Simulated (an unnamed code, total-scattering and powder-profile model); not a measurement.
# Reading a pair distribution function

The sample is crystalline Be3N. G(r) = 4πr[ρ(r) − ρ₀] is calculated in real space: each pair gives a Gaussian of variance (Ui + Uj)(1 − δ₂/r² + Qbroad²r²) and weight bi bj/⟨b⟩², damped by exp(−(Qdamp r)²/2) and cut at Qmax. Settings: neutron weights, Uiso N 0.0137, Be 0.0151 Å², Qmax 30 Å⁻¹, Qdamp 0.02 Å⁻¹, Qbroad 0 Å⁻¹, δ₂ 1 Å², r up to 20.0 Å.

```text
 0.90  -1.49   1.05  -1.74   1.20  -1.99   1.35  -2.11
 1.50  -1.11   1.65   1.88   1.80   1.80   1.95  -1.60
 2.10  -2.26   2.25   0.84   2.40   4.23   2.55   2.08
 2.70  -1.74   2.85  -1.88   3.00  -0.39   3.15   0.38
 3.30   0.21   3.45  -1.16   3.60  -2.40   3.75  -1.38
 3.90   0.64   4.05   2.76   4.20   3.41   4.35   0.55
 4.50  -0.51   4.65   1.38   4.80   0.71   4.95  -1.60
 5.10  -1.77   5.25  -1.61   5.40  -2.33   5.55  -1.92
 5.70   0.07   5.85   1.03   6.00   1.31   6.15   3.38
 6.30   4.22   6.45   1.36   6.60  -2.50   6.75  -3.85
 6.90  -2.77   7.05  -1.67   7.20  -1.33   7.35   0.41
 7.50   3.22   7.65   4.02   7.80   2.92   7.95   0.57
 8.10  -1.47   8.25  -1.41   8.40  -0.86   8.55  -1.27
 8.70  -1.94   8.85  -1.61   9.00  -0.98   9.15   0.22
 9.30   1.44   9.45   0.93   9.60   0.37   9.75  -0.22
 9.90  -0.45  10.05   1.44  10.20   3.96  10.35   3.37
10.50   0.03  10.65  -3.86  10.80  -5.04  10.95  -2.80
11.10  -0.30  11.25   1.19  11.40   2.02  11.55   2.10
11.70   1.96  11.85   0.98  12.00  -1.24  12.15  -2.42
12.30  -1.02  12.45   1.50  12.60   1.64  12.75  -1.08
12.90  -3.55  13.05  -3.51  13.20  -0.03  13.35   4.58
13.50   5.35  13.65   1.86  13.80  -0.52  13.95  -0.80
14.10  -0.90  14.25  -2.45  14.40  -3.87  14.55  -1.83
14.70   1.06  14.85   2.42  15.00   3.30  15.15   1.93
15.30  -1.94  15.45  -3.77  15.60  -1.15  15.75   2.00
15.90   1.24  16.05  -0.64  16.20   0.41  16.35   1.66
16.50   0.14  16.65  -2.10  16.80  -2.38  16.95  -0.23
17.10   2.25  17.25   2.71
```
(pairs of r in Å and G in Å⁻²)

**Question.** Assign the peaks at low r and give the coordination.

| maximum (Å) | G (Å⁻²) | heaviest pairs near it |
| --- | --- | --- |
| 1.72 | 2.6 | N–Be 1.729 Å, 6 per N on average |
| 2.42 | 4.3 | Be–Be 2.377 to 2.461 Å, 12 per Be on average |
| 3.21 | 0.4 | N–Be 3.261 Å, 6 per N on average; N–N 3.131 Å, 6 per N on average |
| 4.15 | 3.6 | Be–Be 4.164 to 4.260 Å, 18 per Be on average; N–Be 4.101 Å, 6 per N on average; N–N 4.213 Å, 6 per N on average |

Weights bi bj/⟨b⟩² an atom pair: N–N 1.31, N–Be 1.09, Be–Be 0.91.

Further pairs under 3.3 Å, not among the heaviest above: N–Be 2.962 Å, 6 per N.

Some elements scatter nearly alike (N and Be), so their split among the neighbours comes from the model, not from G(r).

Below the shortest distance G follows −4πρ₀r with ρ₀ = 0.1320 Å⁻³, a slope of -1.658 Å⁻³. The cut at Qmax adds ripples of period 2π/Qmax = 0.21 Å.

The structure:

Space group R-3c (no. 167), a = 4.2130 Å, c = 11.8315 Å.

| site | atom | x | y | z |
| --- | --- | --- | --- | --- |
| 6b | N | 2/3 | 1/3 | 1/3 |
| 18e | Be | 0.3257 | 0.3257 | 1/4 |

The structure is made up (other elements in a known structure type) and was relaxed with DFT (PBEsol) in that symmetry; it need not be stable.

The run (unnamed code, cell relaxation, PBEsol, Be3N, 8 atoms, k-mesh 7×7×7, cutoff 420 eV) took 6.3 s on 4 threads of AMD EPYC 7B13 (Zen 3), shared host.

[Logs are printed without paths, hosts, clocks, repeated set-up lines and the standing remarks that a program may print on its own settings, such as how far it seeks lower states.]

[A formula made up here can match a known compound.]
